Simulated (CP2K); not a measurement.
## Core excitations of methyl isocyanate

Where do the core excitations of methyl isocyanate lie (C K and N K edges), and which settings decide that?

Method: linear-response TDDFT with core-valence separation, all-electron GAPW, in CP2K 2026.2.

## (1) The starting structure

Bond lengths: C1–N2 1.462 Å, N2–C3 1.173 Å, C3–O4 1.175 Å, C1–H5 1.097 Å, C1–H6 1.095 Å, C1–H7 1.097 Å. Angles: C1–N2–C3 113.6°, N2–C1–H5 111.6°, N2–C1–H6 109.0°, N2–C1–H7 111.6°, H5–C1–H6 107.6°, H5–C1–H7 109.2°, H6–C1–H7 107.6°, N2–C3–O4 179.4°.

## (2) Geometry

The start structure is a rough guess, built from the bonding pattern.

The input, run.inp:

```
&GLOBAL
  PROJECT mol
  RUN_TYPE GEO_OPT
  PRINT_LEVEL LOW
  PREFERRED_DIAG_LIBRARY SCALAPACK
&END GLOBAL
&MOTION
  &GEO_OPT
    OPTIMIZER BFGS
    MAX_ITER 60
    MAX_FORCE 6.0E-4
    MAX_DR 6.0E-3
    RMS_DR 3.0E-3
  &END GEO_OPT
&END MOTION
&FORCE_EVAL
  &DFT
    BASIS_SET_FILE_NAME BASIS_MOLOPT_UZH
    POTENTIAL_FILE_NAME POTENTIAL_UZH
    CHARGE 0
    &MGRID
      CUTOFF 320
      REL_CUTOFF 40
    &END MGRID
    &SCF
      EPS_SCF 1.0E-6
      MAX_SCF 60
    &END SCF
    &XC
      &XC_FUNCTIONAL PBE
      &END XC_FUNCTIONAL
    &END XC
  &END DFT
  &SUBSYS
    &CELL
      ABC 12 12 12
      PERIODIC XYZ
    &END CELL
    &TOPOLOGY
      &CENTER_COORDINATES
      &END CENTER_COORDINATES
    &END TOPOLOGY
    &COORD
      C    -0.800300    0.022100    0.014800
      N     0.427900    0.814000    0.068400
      C     1.405200    0.169500   -0.006800
      O     2.377200   -0.486600   -0.082900
      H    -0.888400   -0.524100   -0.932000
      H    -1.661700    0.693700    0.090600
      H    -0.860000   -0.688500    0.847900
    &END COORD
    &KIND C
      BASIS_SET TZV2P-MOLOPT-PBE-GTH-q4
      POTENTIAL GTH-PBE-q4
    &END KIND
    &KIND N
      BASIS_SET TZV2P-MOLOPT-PBE-GTH-q5
      POTENTIAL GTH-PBE-q5
    &END KIND
    &KIND O
      BASIS_SET TZV2P-MOLOPT-PBE-GTH-q6
      POTENTIAL GTH-PBE-q6
    &END KIND
    &KIND H
      BASIS_SET TZV2P-MOLOPT-PBE-GTH-q1
      POTENTIAL GTH-PBE-q1
    &END KIND
  &END SUBSYS
&END FORCE_EVAL
```

Run with:

```bash
> OMP_NUM_THREADS=2 cp2k.psmp -i run.inp -o run.out
```

Numbers of over 12 decimals in the logs are rounded to 6 here.

The log of the run:

```text
 [... set-up and first SCF ...]
    15 DIIS/Diag.  0.90E-06    1.1     0.00000049       -39.1082739901 -1.56E-12
  *** SCF run converged in    15 steps ***
  Electronic density on regular grids:        -21.9999999925        0.0000000075
  Core density on regular grids:               21.9999999988       -0.0000000012
  Total charge density on r-space grids:        0.0000000063
  Total charge density g-space grids:           0.0000000063
  Overlap energy of the core charge distribution:               6.67042e-06
[...]
Total charge density on r-space grids:        0.0000000328
  Total charge density g-space grids:           0.0000000328
  Overlap energy of the core charge distribution:               3.55669e-06
  Self energy of the core charge distribution:                -97.271522
  Core Hamiltonian energy:                                     28.950509
  Hartree energy:                                              39.733891
  Exchange-correlation energy:                                -10.535428
  Total energy:                                               -39.122547
 ENERGY| Total FORCE_EVAL ( QS ) energy [hartree]            -39.122547
```

Elapsed: 4.8 min, on 2 threads of Intel Xeon Platinum 8559C (Emerald Rapids), shared host; peak memory 0.97 GiB.

The optimisation converged. Bond lengths (Å): C1–N2 1.445, N2–C3 1.210, C3–O4 1.189, C–H 1.095 to 1.099.

## (3) C K edge, PBEh(45%), aug-cc-pVDZ

One atom of each bonding pattern is excited: C1 (bonded to N and 3 H) and C3 (bonded to N and O).

The input, run.inp:

```
&GLOBAL
  PROJECT mol
  RUN_TYPE ENERGY
  PRINT_LEVEL LOW
  PREFERRED_DIAG_LIBRARY SCALAPACK
&END GLOBAL
&FORCE_EVAL
  &DFT
    BASIS_SET_FILE_NAME EMSL_BASIS_SETS
    POTENTIAL_FILE_NAME POTENTIAL
    AUTO_BASIS RI_XAS MEDIUM
    CHARGE 0
    &MGRID
      CUTOFF 300
      REL_CUTOFF 50
      NGRIDS 5
    &END MGRID
    &QS
      METHOD GAPW
    &END QS
    &POISSON
      PERIODIC NONE
      PSOLVER WAVELET
    &END POISSON
    &SCF
      SCF_GUESS ATOMIC
      EPS_SCF 1.0E-07
      MAX_SCF 60
    &END SCF
    &XC
      &XC_FUNCTIONAL
        &HYB_GGA_XC_PBEH
          _BETA 0.45
        &END HYB_GGA_XC_PBEH
      &END XC_FUNCTIONAL
      &HF
        FRACTION 0.45
        &MEMORY
          MAX_MEMORY 3600
        &END MEMORY
      &END HF
    &END XC
    &XAS_TDP
      &DONOR_STATES
        DEFINE_EXCITED BY_INDEX
        ATOM_LIST 1 3
        STATE_TYPES 1s 1s
        N_SEARCH 4
        LOCALIZE
      &END DONOR_STATES
      TAMM_DANCOFF T
      N_EXCITED 30
      GRID C 150 200
      &KERNEL
        RI_REGION 3
        &XC_FUNCTIONAL
          &HYB_GGA_XC_PBEH
            _BETA 0.45
          &END HYB_GGA_XC_PBEH
        &END XC_FUNCTIONAL
        &EXACT_EXCHANGE
          FRACTION 0.45
        &END EXACT_EXCHANGE
      &END KERNEL
    &END XAS_TDP
    &LOCALIZE
    &END LOCALIZE
  &END DFT
  &SUBSYS
    &CELL
      ABC 13 13 13
      PERIODIC NONE
    &END CELL
    &TOPOLOGY
      &CENTER_COORDINATES
      &END CENTER_COORDINATES
    &END TOPOLOGY
    &COORD
      C    -0.912421    0.037428    0.017546
      N     0.461376    0.480851    0.084017
      C     1.571140    0.008575   -0.017018
      O     2.712079   -0.316222   -0.093086
      H    -1.121299   -0.465034   -0.937410
      H    -1.570204    0.908587    0.104842
      H    -1.140672   -0.654185    0.841110
    &END COORD
    &KIND C
      BASIS_SET aug-cc-pVDZ
      POTENTIAL ALL
    &END KIND
    &KIND N
      BASIS_SET aug-cc-pVDZ
      POTENTIAL ALL
    &END KIND
    &KIND O
      BASIS_SET aug-cc-pVDZ
      POTENTIAL ALL
    &END KIND
    &KIND H
      BASIS_SET aug-cc-pVDZ
      POTENTIAL ALL
    &END KIND
  &END SUBSYS
&END FORCE_EVAL
```

The log of the run:

```text
[banner, memory and clock lines left out]
 [... set-up lines ...]
 [... banner ...]
 TOTAL NUMBERS AND MAXIMUM NUMBERS
  Total number of            - Atomic kinds:                                   4
                             - Atoms:                                          7
                             - Shell sets:                                    47
                             - Shells:                                        51
                             - Primitive Cartesian functions:                 89
                             - Cartesian basis functions:                    127
                             - Spherical basis functions:                    119
  Maximum angular momentum of the orbital basis functions:                     2
 SCF PARAMETERS         Density guess:                                    ATOMIC
                        max_scf:                                              60
                        max_scf_history:                                       0
                        max_diis:                                              4
                        eps_scf:                                        1.00E-07
                        eps_scf_history:                                0.00E+00
                        eps_diis:                                       1.00E-01
                        eps_eigval:                                     1.00E-05
                        level_shift [a.u.]:                             0.000000
                        Mixing method:                           DIRECT_P_MIXING
                        No outer SCF
 Extrapolation method: initial_guess
 Number of electrons:                                                         30
 Number of occupied orbitals:                                                 15
 Number of molecular orbitals:                                                15
 Number of orbital functions:                                                119
 Number of independent orbital functions:                                    119
 SCF WAVEFUNCTION OPTIMIZATION
  Step     Update method      Time    Convergence         Total energy    Change
     1 P_Mix/Diag. 0.40E+00    6.7     0.52560645      -208.6629442493 -2.09E+02
     2 P_Mix/Diag. 0.40E+00    2.3     0.32061609      -208.1878706171  4.75E-01
     3 P_Mix/Diag. 0.40E+00    2.3     0.19466418      -207.9803931726  2.07E-01
     4 P_Mix/Diag. 0.40E+00    2.3     0.11810136      -207.8850045055  9.54E-02
     5 P_Mix/Diag. 0.40E+00    2.2     0.07166424      -207.8385466799  4.65E-02
     6 DIIS/Diag.  0.46E-02    2.2     0.04685137      -207.8146577941  2.39E-02
     7 DIIS/Diag.  0.60E-03    2.2     0.00008507      -207.7847218354  2.99E-02
     8 DIIS/Diag.  0.58E-03    2.2     0.00090936      -207.7847219025 -6.70E-08
     9 DIIS/Diag.  0.24E-03    2.2     0.00009284      -207.7847229562 -1.05E-06
    10 DIIS/Diag.  0.14E-03    2.2     0.00007813      -207.7847230284 -7.22E-08
    11 DIIS/Diag.  0.48E-04    2.1     0.00003601      -207.7847230442 -1.57E-08
    12 DIIS/Diag.  0.53E-04    2.2     0.00001777      -207.7847230451 -9.91E-10
    13 DIIS/Diag.  0.18E-04    2.2     0.00001015      -207.7847230463 -1.20E-09
    14 DIIS/Diag.  0.39E-05    2.2     0.00000222      -207.7847230466 -2.03E-10
    15 DIIS/Diag.  0.14E-05    2.2     0.00000067      -207.7847230466 -1.24E-11
    16 DIIS/Diag.  0.12E-05    2.2     0.00000061      -207.7847230466 -1.14E-12
    17 DIIS/Diag.  0.47E-06    2.2     0.00000024      -207.7847230466 -6.82E-13
    18 DIIS/Diag.  0.46E-06    2.3     0.00000019      -207.7847230466 -1.71E-13
    19 DIIS/Diag.  0.12E-06    2.1     0.00000007      -207.7847230466  1.42E-13
  *** SCF run converged in    19 steps ***
  Electronic density on regular grids:        -22.5517744486        7.4482255514
  Core density on regular grids:               30.0000000000       -0.0000000000
  Hard and soft densities (Lebedev):         -135.4881036285     -128.0398777134
  Total Rho_soft + Rho1_hard - Rho1_soft      -30.0000003636
  Total charge density (r-space):              -0.0000003636
  Total Rho_soft + Rho0_soft (g-space):        -0.0000004128
  Overlap energy of the core charge distribution:               1.36197e-05
  Self energy of the core charge distribution:               -183.166612
  Core Hamiltonian energy:                                    -27.208357
  Hartree energy:                                              63.084869
  Exchange-correlation energy:                                 -6.423093
  Hartree-Fock Exchange energy:                               -11.788634
  GAPW| Exc from hard and soft atomic rho1:                    -8.964459
  GAPW| local Eh = 1 center integrals:                        -33.318451
  Total energy:                                              -207.784723
  !===========================================================================!
  !                              XAS TDP                                      !
  !    Starting TDDFPT driven X-rays absorption spectroscopy calculations     !
  !===========================================================================!
  # Create and initialize the XAS_TDP environment
 LOCALIZE| The spread relative to a set of orbitals is computed
 LOCALIZE| Orbitals to be localized: Those with index between          1 and        4
 LOCALIZE| Spread defined by the Berry phase operator
 LOCALIZE| Optimal unitary transformation generated by Jacobi algorithm
  XAS_TDP| Reference calculation: Restricted Closed-Shell Kohn-Sham
  XAS_TDP| Tamm-Dancoff Approximation (TDA): On
  XAS_TDP| Transition Dipole Representation: VELOCITY
  XAS_TDP| EPS_PGF_XAS: 1.0E-05 (= EPS_PGF_ORB)
  XAS_TDP| EPS_FILTER: 1.0E-10
  XAS_TDP| Radial Grid(s) Info: Kind,  na,  nr
                                   C, 150, 200
  XAS_TDP| RI Region's Radius:  3.00 Ang
  XAS_TDP| XC Kernel Functional(s) used for the kernel:
 [... set-up lines ...]
  XAS_TDP| Exact Exchange Kernel: Yes
  EXACT_EXCHANGE| Scale: 0.450
  EXACT_EXCHANGE| Potential : Coulomb
  EXACT_EXCHANGE| EPS_SCREENING: 1.0E-08
  XAS_TDP| Overlap matrix occupation:  1.00
  # Localizing core orbitals for better identification
    Spread Functional     sum_in -w_i ln(|z_in|^2)    sum_in w_i(1-|z_in|^2)
                          sum_in w_i(1-|z_in|^2)/n
    Initial Spread (Berry) :                 0.3212668004        0.3209696965
                                             0.0802424241
    Localization by iterative Jacobi rotation
    Localization  for spin   1 converged in      1 iterations
    Spread Functional     sum_in -w_i ln(|z_in|^2)    sum_in w_i(1-|z_in|^2)
                          sum_in w_i(1-|z_in|^2)/n
    Total Spread (Berry) :                   0.3212659507        0.3209688485
                                             0.0802422121
  # Diagonalize localized MOs wrt the KS matrix in the subspace of each excited
    atom for better donor state identification.
  # Assign the relevant subset of the    4  lowest energy MOs to excited atoms
                    Associated    Associated        Distance to   MO spread (Ang^2)
  Spin  MO index    atom index     atom kind    MO center (Ang)   -w_i ln(|z_ij|^2)
     1         3             3             C          6.381E-05           2.757E-02
     1         4             1             C          9.226E-05           2.756E-02
  # Integrating the xc kernel on the atomic grids ...
      Excited atom, natoms in RI_REGION:
                 1                    6
                 3                    6
  # Computing the RI 3-center Coulomb integrals ...
  # Computing the RI 3-center Exchange integrals for batch    1(/   1) of 2 atoms of kind: C
  # Start of calculations for donor state of type 1s for atom   1 of kind C
    The following localized MO(s) have been associated with the donor state(s)
    based on the overlap with the components of a minimal STO basis:
                                             Spin   MO index     overlap(sum)
                                                1          4          0.99484
    The next best overlap for spin 1 is 0.00000 for MO with index    1
    Mulliken population analysis retricted to the associated MO(s) yields:
                                                  Spin  MO index     charge
                                                     1         4      0.995
    Calculations done:
    First singlet XAS excitation energy (eV):                284.797744
  # Start of calculations for donor state of type 1s for atom   3 of kind C
    The following localized MO(s) have been associated with the donor state(s)
    based on the overlap with the components of a minimal STO basis:
                                             Spin   MO index     overlap(sum)
                                                1          3          1.00922
    The next best overlap for spin 1 is 0.00000 for MO with index    1
    Mulliken population analysis retricted to the associated MO(s) yields:
                                                  Spin  MO index     charge
                                                     1         3      1.011
    Calculations done:
    First singlet XAS excitation energy (eV):                284.219203
  !===========================================================================!
  !     End of TDDFPT driven X-rays absorption spectroscopy calculations      !
  !===========================================================================!
 ENERGY| Total FORCE_EVAL ( QS ) energy [hartree]           -207.784723
```

Wall time 56 s (2 threads); peak memory 1.4 GiB; 90 s of CPU time.

119 basis functions. The leading line of an atom is its first one with 35 % of the strongest within 2.5 eV of its lowest line over the strength cut. The first lines with a strength over 0.0015, states within 0.01 eV together:

```
                    atom  energy (eV)  states  strength, one atom
C1 (bonded to N and 3 H)       284.80       1              0.0109
                               285.20       1              0.0314
                               285.72       1              0.0233
                               285.96       1              0.0221
                               286.38       1              0.0056
                               287.61       1              0.0040
                               287.85       1              0.0021
  C3 (bonded to N and O)       284.22       1              0.0733
                               285.31       1              0.0757
                               287.48       1              0.0023
                               289.25       1              0.0021
                               291.60       1              0.0019
                               294.33       1              0.0071
                               294.71       1              0.0017
```

On this uncorrected scale the thresholds (GW2X ionisation energy less its shift, from the run below) lie at C1 287.6 and C3 290.0 eV; lines above them are discretised continuum.

Broadened with Gaussians of full width 0.5 eV, alike atoms added (oscillator strength per eV; rows of zeros left out):

```csv
E (eV),sum,C1,C3
283.75,0.012,0.000,0.012
284.00,0.081,0.000,0.081
284.25,0.136,0.001,0.135
284.50,0.066,0.008,0.058
284.75,0.037,0.026,0.011
285.00,0.099,0.051,0.048
285.25,0.198,0.063,0.135
285.50,0.148,0.052,0.097
285.75,0.088,0.071,0.018
286.00,0.062,0.061,0.001
286.25,0.027,0.027,0.000
286.50,0.011,0.011,0.000
286.75,0.003,0.003,0.000
287.00,0.001,0.001,0.000
287.25,0.005,0.002,0.002
287.50,0.012,0.008,0.004
287.75,0.012,0.010,0.002
288.00,0.009,0.008,0.000
288.25,0.024,0.024,0.000
288.50,0.047,0.047,0.001
288.75,0.056,0.054,0.002
289.00,0.052,0.048,0.004
289.25,0.028,0.023,0.005
289.50,0.017,0.014,0.003
289.75,0.009,0.008,0.001
290.00,0.004,0.002,0.002
290.25,0.005,0.001,0.003
290.50,0.004,0.002,0.002
290.75,0.001,0.001,0.001
291.00,0.001,0.000,0.000
291.25,0.002,0.000,0.002
291.50,0.005,0.001,0.004
291.75,0.008,0.005,0.003
292.00,0.010,0.009,0.001
292.25,0.015,0.014,0.000
292.50,0.015,0.014,0.001
292.75,0.012,0.010,0.002
293.00,0.013,0.009,0.004
293.25,0.007,0.004,0.003
293.50,0.006,0.005,0.001
293.75,0.016,0.014,0.002
294.00,0.034,0.028,0.007
294.25,0.038,0.023,0.015
294.50,0.021,0.007,0.014
294.75,0.018,0.009,0.009
295.00,0.018,0.013,0.005
295.25,0.006,0.005,0.002
295.50,0.001,0.001,0.001
295.75,0.002,0.002,0.000
296.00,0.005,0.004,0.001
```

## (4) GW2X correction, C K edge

Changed: GW2X switched on. The orbitals of the earlier run with this functional and basis are copied in, so most of the SCF is skipped.

Edit run.inp of step 3 so:

```diff
@@ -25,3 +25,3 @@
     &SCF
-      SCF_GUESS ATOMIC
+      SCF_GUESS RESTART
       EPS_SCF 1.0E-07
@@ -64,2 +64,4 @@
       &END KERNEL
+      &GW2X
+      &END GW2X
     &END XAS_TDP
```

The log of the run:

```text
 [... SCF ...]
 Total energy:                                              -207.784723
 [...]
  # Start of calculations for donor state of type 1s for atom   1 of kind C
    The following localized MO(s) have been associated with the donor state(s)
    based on the overlap with the components of a minimal STO basis:
                                             Spin   MO index     overlap(sum)
                                                1          4          0.99484
    The next best overlap for spin 1 is 0.00000 for MO with index    1
    Mulliken population analysis retricted to the associated MO(s) yields:
                                                  Spin  MO index     charge
                                                     1         4      0.995
    - GW2X correction for donor MO with spin  1 and MO index    4:
                             iteration                convergence (eV)
                                     1                       11.212507
                                     2                        1.299286
                                     3                        0.008455
      Final GW2X shift for this donor MO (eV):   6.561565
    Calculations done:
    First singlet XAS excitation energy (eV):                291.359309
    Ionization potentials for XPS (GW2X):                    294.166810
  # Start of calculations for donor state of type 1s for atom   3 of kind C
    The following localized MO(s) have been associated with the donor state(s)
    based on the overlap with the components of a minimal STO basis:
                                             Spin   MO index     overlap(sum)
                                                1          3          1.00922
    The next best overlap for spin 1 is 0.00000 for MO with index    1
    Mulliken population analysis retricted to the associated MO(s) yields:
                                                  Spin  MO index     charge
                                                     1         3      1.011
    - GW2X correction for donor MO with spin  1 and MO index    3:
                             iteration                convergence (eV)
                                     1                       10.904004
                                     2                        1.246490
                                     3                        0.007823
      Final GW2X shift for this donor MO (eV):   6.955577
    Calculations done:
    First singlet XAS excitation energy (eV):                291.174779
    Ionization potentials for XPS (GW2X):                    296.916388
  !===========================================================================!
  !     End of TDDFPT driven X-rays absorption spectroscopy calculations      !
  !===========================================================================!
 ENERGY| Total FORCE_EVAL ( QS ) energy [hartree]           -206.805500
```

Run time: 18 s. Hardware: 2 threads; peak memory 1.4 GiB.

The closing ENERGY line (-206.806 Ha) differs from the SCF total energy (-207.785 Ha); it is printed after the GW2X step and isn't used here.

Against PBEh(45%) in aug-cc-pVDZ, the leading lines move by +6.56 eV (C1, to 291.76) and +6.96 eV (C3, to 291.18).

```csv
atom,GW2X shift (eV),core ionisation energy (eV),leading line (eV),term value (eV)
C1,6.56,294.17,291.76,2.41
C3,6.96,296.92,291.18,5.74
```

(Continued in part 2 of 2.)

[Banner, clock and machine lines of the logs are left out without a mark of their own.]

[Logs are printed without paths, hosts, clocks, repeated set-up lines and the standing remarks that a program may print on its own settings, such as how far it seeks lower states.]

[Hosts, paths, dates, database ids (printed as entryN), source tags and the programs' standing remarks are cut or masked in the printed files.]
